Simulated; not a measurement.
# Graphene on SnS2: bands of a van der Waals stack, part 3 of 4

Wanted: the spectral function of graphene on SnS2 in each sheet's zone. Spin–orbit coupling is left out of the bands unless a step names it.

DFT, LDA, plane-wave PAW, default files, scalar-relativistic.

So far, work function, upper face (eV): step 2 (relaxation) 4.57.

## (3) Effective bands (continued)

From the Fermi level. Planar mean, electrostatic potential against z:

z (Å), planar mean, electrostatic potential (eV) and a bar from the least value:
```
      0.0        5.1 ##############################
      0.5        5.3 ##############################
      1.0        5.5 ##############################
      1.5        5.5 ##############################
      2.0        5.5 ##############################
      2.5        5.5 ##############################
      3.0        5.5 ##############################
      3.5        5.5 ##############################
      4.0        5.5 ##############################
      4.5        5.5 ##############################
      5.0        5.5 ##############################
      5.5        5.3 ##############################
      6.0        4.5 #############################
      6.5        0.8 #########################
      7.0       -4.8 ####################
      7.5       -6.3 ##################
      8.0       -5.5 ###################
      8.5       -2.3 ######################
      9.0       -3.9 #####################
      9.5       -6.1 ###################
     10.0       -5.9 ###################
     10.5       -2.8 ######################
     11.0        3.1 ############################
     11.5        4.4 #############################
     12.0        3.4 ############################
     12.5       -3.4 #####################
     13.0      -25.3 
     13.5      -17.7 #######
     14.0        0.4 #########################
     14.5        4.0 ############################
     15.0        4.6 #############################
     15.5        4.7 #############################
     16.0        4.7 #############################
     16.5        4.7 #############################
     17.0        4.7 #############################
     17.5        4.7 #############################
     18.0        4.7 #############################
     18.5        4.7 #############################
     19.0        4.7 #############################
     19.5        4.8 #############################
     20.0        5.0 #############################
```

The intensity has structure finer than the step of the table below, so its rows give means over 1 eV, whole bins alone (the curve runs from -24.2 to 1.43 eV). Peaks (eV: height): C K -6.4: 99.7; C K, E along x -14.0: 29.7, -6.4: 104; C K, E along y -14.0: 29.7, -6.4: 104; C K, E along z -6.3: 92.7, -2.6: 132; S K-beta -2.0: 99.6.

Shapes are the site's partial DOS without matrix elements, which overweights lines from ligand s bands. Intensity against emission energy less the core level's binding energy, zero at the Fermi level; means over each step; 7 of 9 lines; values in % of the unpolarised maximum:

```csv
emission energy less the core level's binding energy (eV),C K,"C K, E along x","C K, E along y","C K, E along z",S K-beta,"S K-beta, E along x","S K-beta, E along y"
-23,0.0539,0.0684,0.0684,0.0250,0.291,0.284,0.284
-22,0.0701,0.0897,0.0897,0.0309,0.725,0.730,0.730
-21,0.0948,0.127,0.127,0.0310,0.213,0.213,0.213
-20,0.198,0.280,0.280,0.0353,0.147,0.143,0.143
-19,2.97,4.43,4.43,0.0425,0.159,0.148,0.148
-18,8.45,12.7,12.7,0.0498,0.179,0.168,0.168
-17,11.9,17.8,17.8,0.0583,0.215,0.200,0.200
-16,14.3,21.4,21.4,0.0721,0.307,0.263,0.263
-15,16.1,24.0,24.0,0.223,0.806,0.542,0.542
-14,16.5,24.6,24.6,0.337,1.32,1.04,1.04
-13,17.8,26.2,26.2,0.820,1.18,1.04,1.04
-12,25.4,37.9,37.9,0.507,0.821,0.814,0.814
-11,22.7,33.9,33.9,0.247,0.802,0.845,0.845
-10,28.5,42.5,42.5,0.385,1.33,1.50,1.50
-9,33.6,50.0,50.0,0.862,4.89,6.32,6.32
-8,44.5,56.8,56.8,19.9,11.3,13.9,13.9
-7,71.8,76.6,76.6,62.2,10.2,9.46,9.46
-6,87.6,90.0,90.0,82.8,19.6,19.8,19.8
-5,64.7,57.8,57.8,78.5,33.1,36.7,36.7
-4,58.1,42.7,42.7,88.9,47.7,50.1,50.1
-3,50.9,22.7,22.7,107,54.9,54.2,54.2
-2,36.7,1.21,1.21,108,88.1,73.1,73.1
-1,16.9,0.349,0.349,50.0,30.4,25.0,25.0
0,2.33,0.207,0.207,6.48,5.88,5.13,5.13
```

Window up to 4.7 eV. Shell moments, by row:

```csv
element,shell,occupied states an atom,centre of occupied part (eV),rms width of occupied part (eV),centre up to the window's top (eV),rms width up to the window's top (eV)
S,3s,1.782,-11.91,2.933,-10.7,5.012
S,3p,4.532,-3.546,2.308,-2.517,3.14
Sn,5s,1.248,-9.082,3.058,-5.483,5.426
Sn,5p,2.008,-7.104,4.254,-1.43,6.272
Sn,4d,9.997,-22.02,1.168,-22.02,1.2
C,2s,0.8937,-14.32,3.647,-14.32,3.659
C,2p,3.062,-7.381,4.13,-5.907,5.219
```

Broadened DOS, unweighted empty DOS against E, zero at the Fermi level; read off at these points:

| E (eV) | broadened DOS, unweighted empty DOS (states/eV/cell) |
| --- | --- |
| -0.93 | 1.5e-5 |
| -0.82 | 1.1e-4 |
| -0.62 | 0.00362 |
| -0.53 | 0.0151 |
| -0.33 | 0.150 |
| -0.23 | 0.358 |
| -0.12 | 0.725 |
| -0.03 | 1.25 |
| 0.07 | 1.88 |
| 0.17 | 2.50 |
| 0.28 | 3.00 |
| 0.47 | 3.67 |
| 0.57 | 4.07 |
| 0.78 | 5.80 |
| 0.88 | 7.12 |
| 0.97 | 8.39 |
| 1.18 | 9.30 |
| 1.27 | 8.60 |
| 1.38 | 7.36 |
| 1.57 | 5.23 |
| 1.68 | 4.95 |
| 1.88 | 5.11 |
| 1.98 | 4.95 |
| 2.08 | 4.55 |
| 2.27 | 3.73 |
| 2.38 | 3.54 |
| 2.48 | 3.52 |
| 2.67 | 4.05 |
| 2.77 | 4.52 |
| 2.98 | 5.36 |
| 3.08 | 5.75 |
| 3.17 | 6.29 |
| 3.38 | 7.98 |
| 3.48 | 8.69 |
| 3.58 | 8.98 |
| 3.77 | 8.72 |
| 3.88 | 8.85 |
| 4.08 | 10.4 |
| 4.17 | 11.5 |

The spectra weight each projected shell by its atomic cross section (Dirac–Hartree–Slater) and angular factor, for linear light with the analyser at 0° from the polarisation. Broadening, on top of any smearing of the DOS itself: a Gaussian of 0.35 eV and a Lorentzian of 0.05 eV plus 0 times the binding energy (full widths), Fermi edge at 20 K. Each atom is damped by exp[−depth/(λ cos θ)], θ = 75° from the normal, λ from the universal curve. Curves are cut 10 eV under the photon energy, above any shell that the free atom's threshold puts out of reach, or at the lower edge of the window: 11.2 eV at 21.2 eV, 24.2 eV at 100 eV, 24.2 eV at 400 eV, 24.2 eV at 1486.7 eV and 24.2 eV at 5950 eV. Dipole terms alone, which is rough above 3 keV; no background, satellites or final-state effects.

How the area divides among the shells (%):

```csv
shell,21.2 eV,100 eV,400 eV,1486.7 eV,5950 eV
S 3s,0.0,1.2,6.6,9.3,21.4
S 3p,6.9,2.8,9.9,4.3,2.0
Sn 5s,0.0,0.1,0.9,2.0,9.8
Sn 5p,0.6,0.0,0.7,1.8,5.1
Sn 4d,0.0,5.7,51.0,74.7,56.2
C 2s,1.9,40.6,25.2,7.6,5.5
C 2p,90.6,49.5,5.7,0.4,0.1
```

Cross sections used, in Mb an electron:

```csv
shell,21.2 eV,100 eV,400 eV,1486.7 eV,5950 eV
S 3s,-,0.12,0.013,9.8e-4,3.4e-5
S 3p,1.1,0.13,0.0092,2.5e-4,2.5e-6
Sn 5s,0.0091,0.032,0.0053,6.1e-4,4.4e-5
Sn 5p,0.64,0.012,0.0029,3.7e-4,1.7e-5
Sn 4d,-,0.20,0.054,0.0037,5.0e-5
C 2s,0.58,0.18,0.0095,3.1e-4,5.1e-6
C 2p,2.7,0.079,0.0010,9.8e-6,4.0e-8
```

Regions along c: top from 11.6 to 20.0 Å, bottom from 0.4 to 11.6 Å.

States with weight above 0.08 nearest the zero at K of the zone, within the window kept, -6.0 to 3.4 eV (levels that the program groups as degenerate share a row):

```
E (eV)  weight, total  weight, top  weight, bottom
 -1.86           0.23         0.01            0.22
 -1.85           0.11         0.00            0.11
 -1.78           0.73         0.01            0.71
 -1.76           0.36         0.00            0.36
 -1.65           0.09         0.00            0.09
  0.00           0.37         0.03            0.34
  0.01           0.17         0.00            0.17
  0.18           0.98         0.96            0.02
  0.18           0.97         0.95            0.02
  3.15           0.32         0.00            0.32
```

States with weight above 0.08 nearest the zero at Γ of the zone, within the window kept, -6.0 to 3.4 eV (levels that the program groups as degenerate share a row):

```
E (eV)  weight, total  weight, top  weight, bottom
 -2.85           2.00         2.00            0.00
 -2.19           0.60         0.03            0.56
  0.00           0.12         0.00            0.11
  0.78           0.25         0.03            0.22
  2.05           0.26         0.00            0.26
```

States with weight above 0.08 nearest the zero at M of the zone, within the window kept, -6.0 to 3.4 eV (levels that the program groups as degenerate share a row):

| E (eV) | weight, total | weight, top | weight, bottom |
| --- | --- | --- | --- |
| -4.57 | 0.48 | 0.00 | 0.48 |
| -3.20 | 0.37 | 0.02 | 0.35 |
| -3.19 | 0.35 | 0.00 | 0.35 |
| -2.33 | 0.43 | 0.38 | 0.05 |
| -2.31 | 0.39 | 0.35 | 0.04 |
| -1.99 | 0.15 | 0.01 | 0.15 |
| -1.85 | 0.33 | 0.23 | 0.10 |
| 0.93 | 0.33 | 0.07 | 0.26 |
| 1.00 | 0.28 | 0.01 | 0.27 |
| 1.86 | 0.92 | 0.89 | 0.03 |

The largest force component on a free atom is 0.099 eV/Å. The relaxation held a dispersion term that this run leaves out, so the two needn't agree; the term doesn't enter the levels. The work function differs by 0.15 eV from that of the relaxation's coarser mesh, a measure of the mesh error. At the Fermi level the DOS is 1.44 states/eV a cell, a small value.

Cost of the run (SCF, states at listed k-points and DOS, LDA, Sn2C9S4, 30 atoms, k-mesh 6×6×1, cutoff 420 eV): 4.5 min of wall time on 4 threads of Arm Neoverse V1, shared host.

[end of part 3 of 4]

[Logs are printed without paths, hosts, clocks, repeated set-up lines and the standing remarks that a program may print on its own settings, such as how far it seeks lower states.]

[Hosts, paths, dates, database ids (printed as entryN), source tags and the programs' standing remarks are cut or masked in the printed files.]

[Maps of the electrostatic potential energy from the program leave out the sawtooth potential of an applied field or a dipole correction, so their vacuum need not be flat; work functions include it.]
